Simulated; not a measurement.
# Simulated STM of C5H5N on 2H-MoS2, top site, part 3 of 4

Aim: Tersoff-Hamann images and vacuum spectra of C5H5N on 2H-MoS2, top site.

Plane-wave DFT, PBE-D3(BJ), built-in PAW (the session's first sound run).

So far. Step 2 (Relaxing the slab): The gap is 1.64 eV.

**3. Images and spectra (continued)**

Level of this step: plane-wave DFT, PBE-D3(BJ), built-in PAW; Tersoff-Hamann images.

Band density in the ca plane at fractional y = 0.075, with atoms of C and H within 0.2 Å of it.

Values in units of 1e-2 Å⁻³, 13 rows by 16 columns, each cell a mean:
```
0.0 0.0 0.0 0.1 0.4 1.0 0.1 0.0 0.0 0.0 0.0 0.0 0.0 0.0 0.0 0.0
0.0 0.0 0.0 0.0 0.2 0.5 0.0 0.0 0.0 0.0 0.0 0.0 0.0 0.0 0.0 0.0
0.0 0.0 0.0 0.1 0.4 0.9 0.1 0.0 0.0 0.0 0.0 0.0 0.0 0.0 0.0 0.0
0.0 0.0 0.0 0.2 0.9 1.9 0.4 0.1 0.0 0.0 0.0 0.0 0.0 0.0 0.0 0.0
0.0 0.0 0.0 0.1 0.6 1.3 0.2 0.0 0.0 0.0 0.0 0.0 0.0 0.0 0.0 0.0
0.0 0.0 0.0 0.0 0.3 0.5 0.0 0.0 0.0 0.0 0.0 0.0 0.0 0.0 0.0 0.0
0.0 0.0 0.0 0.0 0.3 0.6 0.0 0.0 0.0 0.0 0.0 0.0 0.0 0.0 0.0 0.0
0.0 0.0 0.0 0.2 0.7 1.6 0.3 0.1 0.0 0.0 0.0 0.0 0.0 0.0 0.0 0.0
0.0 0.0 0.0 0.2 0.8 1.8 0.3 0.0 0.0 0.0 0.0 0.0 0.0 0.0 0.0 0.0
0.0 0.0 0.0 0.0 0.3 0.7 0.1 0.0 0.0 0.0 0.0 0.0 0.0 0.0 0.0 0.0
0.0 0.0 0.0 0.0 0.3 0.5 0.0 0.0 0.0 0.0 0.0 0.0 0.0 0.0 0.0 0.0
0.0 0.0 0.0 0.1 0.5 1.2 0.2 0.0 0.0 0.0 0.0 0.0 0.0 0.0 0.0 0.0
0.0 0.0 0.0 0.2 0.9 2.0 0.5 0.1 0.0 0.1 0.1 0.0 0.0 0.0 0.0 0.0
```
Columns run along c (16.0 Å, from fractional 0.22 to 0.91 of the cell), rows up along a (9.5 Å). Atoms in or near the plane, at fractional coordinates: C at (0.63, 0.03), H at (0.63, 0.81), H at (0.63, 0.26).

Band density in the ca plane at fractional y = 0.075, with atoms of C and H within 0.2 Å of it.

Values in units of 1e-2 Å⁻³, 13 rows by 16 columns, each cell a mean:
```
0.0 0.0 0.0 0.0 0.0 0.0 0.2 0.4 4.1 3.6 0.4 0.1 0.1 2.0 0.4 0.0
0.0 0.0 0.0 0.0 0.0 0.0 0.1 0.1 2.4 2.2 0.1 0.1 0.1 3.2 0.6 0.0
0.0 0.0 0.0 0.0 0.0 0.0 0.2 0.3 3.6 3.4 0.3 0.2 0.1 1.9 0.4 0.0
0.0 0.0 0.0 0.0 0.0 0.0 0.2 1.5 7.3 6.7 1.4 0.2 0.1 0.2 0.1 0.0
0.0 0.0 0.0 0.0 0.0 0.0 0.2 0.8 5.2 4.8 0.7 0.2 0.0 0.0 0.0 0.0
0.0 0.0 0.0 0.0 0.0 0.0 0.2 0.1 2.5 2.4 0.1 0.2 0.0 0.0 0.0 0.0
0.0 0.0 0.0 0.0 0.0 0.0 0.2 0.2 2.8 2.6 0.2 0.2 0.0 0.0 0.0 0.0
0.0 0.0 0.0 0.0 0.0 0.0 0.2 1.2 6.2 5.7 1.1 0.2 0.1 0.0 0.0 0.0
0.0 0.0 0.0 0.0 0.0 0.0 0.2 1.3 6.6 6.1 1.2 0.2 0.1 0.4 0.1 0.0
0.0 0.0 0.0 0.0 0.0 0.0 0.1 0.2 3.1 2.9 0.2 0.1 0.1 2.3 0.5 0.0
0.0 0.0 0.0 0.0 0.0 0.0 0.1 0.1 2.5 2.3 0.1 0.1 0.1 3.5 0.6 0.0
0.0 0.0 0.0 0.0 0.0 0.0 0.2 0.7 4.9 4.4 0.7 0.2 0.1 1.2 0.3 0.0
0.0 0.0 0.0 0.0 0.0 0.0 0.2 1.6 7.4 6.9 1.5 0.2 0.1 0.7 0.3 0.0
```
Columns run along c (16.0 Å, from fractional 0.06 to 0.74 of the cell), rows up along a (9.5 Å). Atoms in or near the plane, at fractional coordinates: C at (0.63, 0.03), H at (0.63, 0.81), H at (0.63, 0.26).

Band density in the ca plane at fractional y = 0.075, with atoms of C and H within 0.2 Å of it.

Ten steps, logarithmic in the rise over the least value, from '0' (0.00 Å⁻³) to '9' (0.34 Å⁻³), each cell a mean:
```
00000000000112344568975543322356646542100000
00000000000112223457764332212357767642100000
00000000000112222356664322212356766642100000
00000000000112222356764322211245555431000000
00000000000112233457764432211123454321000000
00000000000122345568975554321111222110000000
00000000000123456779987665321100000000000000
00000000000123456678987654321100000000000000
00000000000112344568975543221000000000000000
00000000000112223457764332211000000000000000
00000000000112222356664322211000000000000000
00000000000112222356764322211000000000000000
00000000000112233457765432221000000000000000
00000000000122345568975554321100000000000000
00000000000123456779987665321100000000000000
00000000000123456679987654321101111000000000
00000000000112344568975543221112332210000000
00000000000112223457764332211234554321000000
00000000000112222356664322212345656532100000
00000000000112222356764322212357767642100000
00000000000112233457764432222357657642100000
00000000000123345568975554321246546542000000
00000000000123456779987665421246657531000000
00000000000123456679987654321246656532000000
```
Columns run along c (16.0 Å, from fractional 0.12 to 0.81 of the cell), rows up along a (9.5 Å). Atoms in or near the plane, at fractional coordinates: C at (0.63, 0.03), H at (0.63, 0.81), H at (0.63, 0.26).

Over the biases and setpoints the corrugation runs from 1.4 to 2.1 Å.

**4. Another functional: hamiltonian.xc = "lda"**

This step: plane-wave DFT, LDA, built-in PAW; Tersoff-Hamann images, but for the change named below.

The geometry is kept and the functional is LDA; other changes against the main runs: but for the change named below files and no dispersion term, which doesn't act on the electrons.

input.yaml

```yaml
crystal:
  lattice:
    - [9.54, 0.0, 0.0]
    - [-4.77, 8.2618823521, 0.0]
    - [0.0, 0.0, 23.3625977373]
  atoms:
    - { symbol: S, position: [0.11111111, 0.22222222, 0.3638294035] }
    - { symbol: S, position: [0.1114061824, 0.5557506971, 0.3640629378] }
    - { symbol: S, position: [0.1113512036, 0.8887893855, 0.364079965] }
    - { symbol: S, position: [0.4444003883, 0.2218722346, 0.3640732372] }
    - { symbol: S, position: [0.4443445147, 0.5557506971, 0.3640629378] }
    - { symbol: S, position: [0.4443680578, 0.8887361156, 0.3643149448] }
    - { symbol: S, position: [0.7774718464, 0.2218722346, 0.3640732372] }
    - { symbol: S, position: [0.7777108004, 0.5554216008, 0.3640925351] }
    - { symbol: S, position: [0.7774381819, 0.8887893855, 0.364079965] }
    - { symbol: Mo, position: [-8.26117e-05, -0.0001652235, 0.430640003] }
    - { symbol: Mo, position: [-4.8379e-05, 0.3333917174, 0.4306397388] }
    - { symbol: Mo, position: [1.0355e-06, 0.666492937, 0.4307676025] }
    - { symbol: Mo, position: [0.3332701082, -5.97958e-05, 0.4309563576] }
    - { symbol: Mo, position: [0.3334400964, 0.3333917174, 0.4306397388] }
    - { symbol: Mo, position: [0.3332078231, 0.6664156463, 0.4310091703] }
    - { symbol: Mo, position: [0.666670096, -5.97958e-05, 0.4309563576] }
    - { symbol: Mo, position: [0.6666095355, 0.333219071, 0.4307763088] }
    - { symbol: Mo, position: [0.6664919015, 0.666492937, 0.4307676025] }
    - { symbol: S, position: [0.1110836007, 0.2221672015, 0.4967579736] }
    - { symbol: S, position: [0.1107990694, 0.5552116363, 0.4976151277] }
    - { symbol: S, position: [0.1107320987, 0.8886468835, 0.4975331061] }
    - { symbol: S, position: [0.4444757503, 0.2224773495, 0.4975290249] }
    - { symbol: S, position: [0.444412567, 0.5552116363, 0.4976151277] }
    - { symbol: S, position: [0.4443868007, 0.8887736013, 0.4977374796] }
    - { symbol: S, position: [0.7780015993, 0.2224773495, 0.4975290249] }
    - { symbol: S, position: [0.7777276433, 0.5554552867, 0.4975426721] }
    - { symbol: S, position: [0.7779147848, 0.8886468835, 0.4975331061] }
    - { symbol: "N", position: [0.1953585089, 0.3907170179, 0.6282046343] }
    - { symbol: C, position: [0.0254763957, 0.0509527914, 0.6326943334] }
    - { symbol: C, position: [0.2728725222, 0.3060005823, 0.6292467082] }
    - { symbol: C, position: [0.0331280601, 0.3060005823, 0.6292467082] }
    - { symbol: C, position: [0.9430258448, 0.1371909748, 0.6314736159] }
    - { symbol: C, position: [0.19416513, 0.1371909748, 0.6314736159] }
    - { symbol: H, position: [0.9595197461, 0.9190394921, 0.6337164846] }
    - { symbol: H, position: [0.4049778931, 0.3769742545, 0.6276019514] }
    - { symbol: H, position: [0.9719963615, 0.3769742545, 0.6276019514] }
    - { symbol: H, position: [0.8111996594, 0.0752080529, 0.6315537916] }
    - { symbol: H, position: [0.2640083935, 0.0752080529, 0.6315537916] }
kpoints:
  mp_grid: { grid: [6, 6, 1] }
hamiltonian:
  xc: lda
scf:
  occupations: { method: fermi_dirac, width: 0.05 }
  convergence: { dr2_threshold: 1.0e-09 }
  n_extra_bands: 51
efield:
  axis: 3
  dipole_correction: true
  ramp_position: 0.97
  ramp_width: 0.06
output:
  band_densities: [{ e_range: [-1.5, 0] }, { e_range: [0, 1.5] }]
  write_potential: true
  write_density: true
  volumetric_format: npy
basis:
  ecutwfc: "600 eV"
```

The run is started by

```
dft run input.yaml --threads 4 --pin off --max-ram 12288MiB --backend cpu --events-out ev --progress --plain --runs-dir out
```

Numbers of over 12 decimals in the logs are rounded to 6 here.

Output:

```text
[...]
Crystal: 38 atoms, lattice volume = 1841.402 Å³
Basis set: ecut = 600 eV, 61359 PW (Γ)
Bands: 183, of which v1, the nominal top of the filled ones, is band 132 counted from 1 (131 counted from 0)
Symmetry: 2 space group operations
[...]
k-points: 13 of 36 (time reversal used)
[...]
SCF iter   1: F=—  HF=-60928.631879 eV  |F-HF|=—  |Δ(HF+E_count)|=         —  Δρ=4.78e-3  dr2=4.74e-1  ethr=1.77e-3  p=0.183 e·Å  D=1.80e-2 V/Å  ΔV_dip=-0.42 eV  dr2_dipole=1.09e-2  V_vac-E_F(+/−)=5.09/5.51 eV  ⟨swp⟩=7.8  Hψ=11473  notcnv=0  defer=92
[...]
SCF iter  17: F=-60928.579597 eV  HF=-60928.579597 eV  |F-HF|=4.07e-10  |Δ(HF+E_count)|=  8.73e-11  Δρ=6.55e-8  dr2=2.28e-10  ethr=1.00e-12  p=0.086 e·Å  D=8.49e-3 V/Å  ΔV_dip=-0.20 eV  dr2_dipole=1.33e-14  V_vac-E_F(+/−)=5.12/5.32 eV  ⟨swp⟩=1.0  Hψ=4383  notcnv=0
SCF 1 converged in 17 iterations: F = -60928.579597 eV  dr2 = 2.28e-10
[...]
SCF converged after 17 iterations
an eigenvalue changed by more than its tolerance at an iteration that met the thresholds in force, so the SCF went on 2 times: the last check was not made
[...]
Free energy (F): -60928.579597 eV
[...]
Internal energy: -60928.579597 eV  (E = F + TS)
E sigma→0 (E₀):  -60928.579597 eV
Entropy (-TS):   -0.000000 eV (-0.000 meV/atom)
Fermi energy:    -0.616887 eV
Dipole field:    D = 0.008492 V/Å  (p = 0.086419 e·Å, saw-weighted, corrected)
Work function:   Φ+ = 5.1185 eV   Φ− = 5.3169 eV
[...]
--- Band table (eV; the first three rows and the last of 13) ---
  k-point 0: bands = [... 128 lower, -1.7509, -1.5073, -1.5049, -1.4614, 0.1720, 0.1725, 0.7337, 0.7354, ... 47 higher]
  k-point 1: bands = [... 128 lower, -1.7537, -1.6049, -1.6009, -1.4814, 0.2976, 0.2978, 0.6291, 0.6316, ... 47 higher]
  k-point 2: bands = [... 128 lower, -1.8102, -1.8014, -1.7425, -1.5615, 0.4986, 0.5035, 0.5480, 0.5507, ... 47 higher]
  k-point 12: bands = [... 128 lower, -1.9140, -1.8322, -1.7433, -1.6609, 0.5073, 0.5456, 0.6596, 0.6774, ... 47 higher]
--- Band densities, each state counted as filled ---
  window                                       electrons  max residual (eV)  cut levels
  e_range: [-1.5, 0]                           11.333333             8.6e-7           0
  e_range: [0, 1.5]                            16.944444             8.6e-6           0
```

The job ended after 9.6 min (4 threads of Arm Neoverse V1, shared host; peak memory 11 GiB).

This step gave:

* dipole along the normal: 0.08642 e·Å
* decay constant at -1.5 V: 1.438 Å⁻¹
* decay constant at +1.5 V: 1.144 Å⁻¹
* step between the vacuum levels: -0.1984 eV

Tip height over the top atom over a1 and a2. Constant current at the density 1.472e-06 e/Å^3, sample bias +1.5 V.

Ten even steps from '0' (1.83 Å) to '9' (3.69 Å):
```
988876543211111112345678889
887765321111111111235677888
776543211111111111234567777
654322111111111111223456666
433211111000001111123344554
222111110000001111122233333
111111000000000111111222221
111110000000000111111111111
111110000000001111111111111
111100000000001111111111111
111111222221111111111111111
112223344332221111111111111
223444555444322111111111112
345556666555432211111111123
556666666665543211111112234
667777777766543221111122355
777888887776543222222223566
888888888876543222222235677
888888888876543222222346778
999999998876532222223456788
999999998876432222223567889
999999998765422222234578899
999999988764322222235678899
999999887653222222245678999
999998876532222222345778999
999988765422111112345778999
999887654221111112345678899
```
Columns: a1 from 0 to 0.975; rows upwards: a2 from 0 to 0.975.

The gap is 1.63 eV.

**5. Another functional: hamiltonian.xc = "rpbe"**

This step: plane-wave DFT, RPBE, built-in PAW; Tersoff-Hamann images, but for the change named below.

The geometry is kept and the functional is RPBE; other changes against the main runs: but for the change named below files and no dispersion term, which doesn't act on the electrons.

Changes to input.yaml since step 4:

```diff
@@ -47,3 +47,3 @@
 hamiltonian:
-  xc: lda
+  xc: rpbe
 scf:
```

Output:

```text
[...]
Crystal: 38 atoms, lattice volume = 1841.402 Å³
Basis set: ecut = 600 eV, 61359 PW (Γ)
Bands: 183, of which v1, the nominal top of the filled ones, is band 132 counted from 1 (131 counted from 0)
Symmetry: 2 space group operations
[...]
k-points: 13 of 36 (time reversal used)
[...]
SCF iter   1: F=—  HF=-62717.097425 eV  |F-HF|=—  |Δ(HF+E_count)|=         —  Δρ=3.68e-3  dr2=2.53e-1  ethr=1.77e-3  p=0.183 e·Å  D=1.80e-2 V/Å  ΔV_dip=-0.42 eV  dr2_dipole=9.09e-3  V_vac-E_F(+/−)=4.75/5.18 eV  ⟨swp⟩=7.8  Hψ=11307  notcnv=0  defer=64
[...]
SCF iter  16: F=-62717.146881 eV  HF=-62717.146881 eV  |F-HF|=3.27e-10  |Δ(HF+E_count)|=   1.51e-9  Δρ=1.39e-7  dr2=7.33e-10  ethr=1.00e-12  p=0.075 e·Å  D=7.41e-3 V/Å  ΔV_dip=-0.17 eV  dr2_dipole=1.76e-11  V_vac-E_F(+/−)=4.81/4.98 eV  ⟨swp⟩=21.1  Hψ=11786  notcnv=0
SCF 1 converged in 16 iterations: F = -62717.146881 eV  dr2 = 7.33e-10
[...]
SCF converged after 16 iterations
[...]
Free energy (F): -62717.146881 eV
[...]
Internal energy: -62717.146881 eV  (E = F + TS)
E sigma→0 (E₀):  -62717.146881 eV
Entropy (-TS):   -0.000000 eV (-0.000 meV/atom)
Fermi energy:    -0.293161 eV
Dipole field:    D = 0.007406 V/Å  (p = 0.075362 e·Å, saw-weighted, corrected)
Work function:   Φ+ = 4.8086 eV   Φ− = 4.9816 eV
[...]
--- Band table (eV; the first three rows and the last of 13) ---
  k-point 0: bands = [... 128 lower, -1.5609, -1.1802, -1.1793, -1.1368, 0.4992, 0.4996, 1.0491, 1.0506, ... 47 higher]
  k-point 1: bands = [... 128 lower, -1.5622, -1.2778, -1.2765, -1.1596, 0.6226, 0.6228, 0.9698, 0.9712, ... 47 higher]
  k-point 2: bands = [... 128 lower, -1.5649, -1.4767, -1.4723, -1.2469, 0.8509, 0.8547, 0.8708, 0.8728, ... 47 higher]
  k-point 12: bands = [... 128 lower, -1.6062, -1.5538, -1.5052, -1.3527, 0.8653, 0.8968, 0.9811, 1.0178, ... 47 higher]
--- Band densities, each state counted as filled ---
  window                                       electrons  max residual (eV)  cut levels
  e_range: [-1.5, 0]                           11.166667             2.2e-6           0
  e_range: [0, 1.5]                            16.777778             1.6e-5           0
```

Run time: 8.8 min. Hardware: 4 threads; peak memory 11 GiB.

Numbers from this step:

```yaml
dipole_along_the_normal: 0.07536 e·Å
decay_constant_at_minus_1p5_v: 1.408 Å⁻¹
decay_constant_at_plus_1p5_v: 1.091 Å⁻¹
step_between_the_vacuum_levels: -0.1730 eV
```

Tip height over the top atom over a1 and a2. Constant current at the density 1.516e-06 e/Å^3, sample bias +1.5 V.

Ten even steps from '0' (2.01 Å) to '9' (3.68 Å):
```
888876543211111112345678888
877654322111111112234567788
766543221111111112234566777
554322111111111111223455666
433221111111111111223344444
222111110000001111122233333
211111100000001111112222222
111111000000001111111122111
111110000000001111111111111
111110000000011111111111111
111111111111111111111111111
111222333322211111112221111
223344444443322111122221112
344555555554432222222221222
455666666655433222222222234
666777777666543222222222345
777777777776543222222223456
788888888776543222222234567
888888888876543222222345678
899999988876433222223456788
999999998765432222223467889
999999988765332222234567899
999999987654322222234678899
999999887643222222345678999
999998876532222222345678999
999988765322222222345678999
999887653222222222345678899
```
Columns: a1 from 0 to 0.975; rows upwards: a2 from 0 to 0.975.

The gap is 1.64 eV.

**6. The same run with other settings**

This step: plane-wave DFT, PBE-D3(BJ), built-in PAW; Tersoff-Hamann images.

A run with a changed input: it repeats the earlier run that gave the images with kpoints.mp_grid.grid from [6, 6, 1] to [2, 2, 1]; its output block differs too.

Changes to input.yaml since step 5:

```diff
@@ -45,5 +45,6 @@
 kpoints:
-  mp_grid: { grid: [6, 6, 1] }
+  mp_grid: { grid: [2, 2, 1] }
 hamiltonian:
-  xc: rpbe
+  xc: pbe
+  dispersion: d3bj
 scf:
```

Output:

```text
[...]
Crystal: 38 atoms, lattice volume = 1841.402 Å³
Basis set: ecut = 600 eV, 61359 PW (Γ)
Bands: 183, of which v1, the nominal top of the filled ones, is band 132 counted from 1 (131 counted from 0)
Symmetry: 2 space group operations
[...]
k-points: 3 of 4
[...]
SCF iter   1: F=—  HF=-62592.558182 eV  |F-HF|=—  |Δ(HF+E_count)|=         —  Δρ=3.36e-3  dr2=2.38e-1  ethr=1.77e-3  p=0.183 e·Å  D=1.80e-2 V/Å  ΔV_dip=-0.42 eV  dr2_dipole=9.89e-3  V_vac-E_F(+/−)=4.85/5.28 eV  ⟨swp⟩=7.0  Hψ=2489  notcnv=0  defer=34
[...]
SCF iter  16: F=-62592.592834 eV  HF=-62592.592834 eV  |F-HF|=4.22e-10  |Δ(HF+E_count)|=  7.13e-10  Δρ=6.44e-8  dr2=9.82e-11  ethr=1.00e-12  p=0.080 e·Å  D=7.84e-3 V/Å  ΔV_dip=-0.18 eV  dr2_dipole=5.06e-16  V_vac-E_F(+/−)=4.92/5.10 eV  ⟨swp⟩=26.3  Hψ=2487  notcnv=0
SCF 1 converged in 16 iterations: F = -62592.592834 eV  dr2 = 9.82e-11
[...]
SCF converged after 16 iterations
Free energy (F): -62592.592834 eV
[...]
Internal energy: -62592.592834 eV  (E = F + TS)
E sigma→0 (E₀):  -62592.592834 eV
Entropy (-TS):   -0.000000 eV (-0.000 meV/atom)
Fermi energy:    -0.409038 eV
Dipole field:    D = 0.007842 V/Å  (p = 0.079805 e·Å, saw-weighted, corrected)
Work function:   Φ+ = 4.9186 eV   Φ− = 5.1018 eV
[...]
--- Band table (eV) ---
  k-point 0: bands = [... 128 lower, -1.6145, -1.2688, -1.2676, -1.2247, 0.4105, 0.4110, 0.9659, 0.9674, ... 47 higher]
  k-point 1: bands = [... 128 lower, -1.7483, -1.6253, -1.5171, -1.5166, 0.7058, 0.7109, 0.9552, 0.9680, ... 47 higher]
  k-point 2: bands = [... 128 lower, -1.7399, -1.6122, -1.5278, -1.5081, 0.7002, 0.7101, 0.9553, 0.9665, ... 47 higher]
--- Band densities, each state counted as filled ---
  window                                       electrons  max residual (eV)  cut levels
  e_range: [-1.5, 0]                           14.000000             1.6e-6           0
  e_range: [0, 1.5]                            18.500000             1.2e-5           0
```

Run time: 71 s. Hardware: 4 threads; peak memory 8 GiB; 4.6 min of CPU time.

```csv
quantity,this run,earlier run,difference
dipole along the normal (e·Å),0.07981,0.07990,-9.6e-5
decay constant at -1.5 V (Å⁻¹),1.418,1.416,0.0018
decay constant at +1.5 V (Å⁻¹),1.061,1.106,-0.045
"corrugation at +1.5 V, setpoint from 3 Å (Å)",1.512,1.778,-0.27
```

What moves beyond 0.01 in its unit (for the dipole 0.5 % and 5e-5 e·Å, for corrugations under 0.1 Å a tenth of their size): corrugation at +1.5 V, setpoint from 3 Å (-0.267 Å) and decay constant at +1.5 V (-0.0451 Å⁻¹).

The change shows in the results, which are not taken further.

[end of part 3 of 4]

[Logs are printed without paths, hosts, clocks, repeated set-up lines and the standing remarks that a program may print on its own settings, such as how far it seeks lower states.]

[Hosts, paths, dates, database ids (printed as entryN), source tags and the programs' standing remarks are cut or masked in the printed files.]
